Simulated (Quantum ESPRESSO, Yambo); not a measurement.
Two runs on TeWSe (2H monolayer (Janus)).

The cell holds 3 atoms: 1 W, 1 Se and 1 Te. Its edges and angles: a = 3.440 Å, b = 3.440 Å, c = 17.000 Å, α = 90.0°, β = 90.0°, γ = 120.0°. Vacuum lies along c.

```
W Se Te
1.0
     3.44021    0.00000    0.00000
    -1.72011    2.97931    0.00000
     0.00000    0.00000   17.00000
W Se Te
1 1 1
Direct
  0.33333 0.66667 0.50499
  0.66667 0.33333 0.60044
  0.66667 0.33333 0.39458
```

The structure was relaxed with PBE. The runs that relaxed it are not among those shown. Spin-orbit coupling is left out unless a run names it.

The first (Yambo, G0W0 on PBE, norm-conserving files, 9×9×1 mesh, 78 bands, screening to 81.6 eV, Godby-Needs plasmon pole) moved the gap on the mesh from 1.34 eV to 2.19 eV.

Q: What gap does the second give (Yambo, G0W0 on PBE, norm-conserving files, 9×9×1 mesh, 138 bands, screening to 108.8 eV, Godby-Needs plasmon pole)?

2.18 eV, that is −0.01 eV from the first. More bands and a higher cutoff deepen the correlation part, unequally for the two edges.

In the G0W0 run levels were corrected at 2 k points alone, so a gap called «on the mesh» is the least over those, and an edge elsewhere would be missed.

The many-body steps are scalar-relativistic: spin-orbit coupling is not in them.

Wall times in the study that this comes from, which may hold more runs than are used here (PBE, TeWSe, 3 atoms, cutoff 104 Ry), all on 4 MPI ranks of Arm Neoverse V2, shared host:

| program | run | k-mesh | bands | wall time |
| --- | --- | --- | --- | --- |
| Quantum ESPRESSO's pw.x | SCF | 12×12×1 | – | 1.8 min |
| Quantum ESPRESSO's pw.x | states at fixed density | 9×9×1 | 262 | 5.2 min |

Each time is that of one step. Some steps read the files of earlier runs, which need not all be listed here.

[Paths, hosts, dates, memory and timing lines, banners, echoed tables and standing remarks are left out of the program output.]

[Logs are printed without paths, hosts, clocks, repeated set-up lines and the standing remarks that a program may print on its own settings, such as how far it seeks lower states.]

[Runs of the session that timed out or met a known fault of the program may be left out.]

[Hosts, paths, dates, database ids (printed as entryN), source tags and the programs' standing remarks are cut or masked in the printed files.]

[This study's Quantum ESPRESSO runs used version 7.5.]
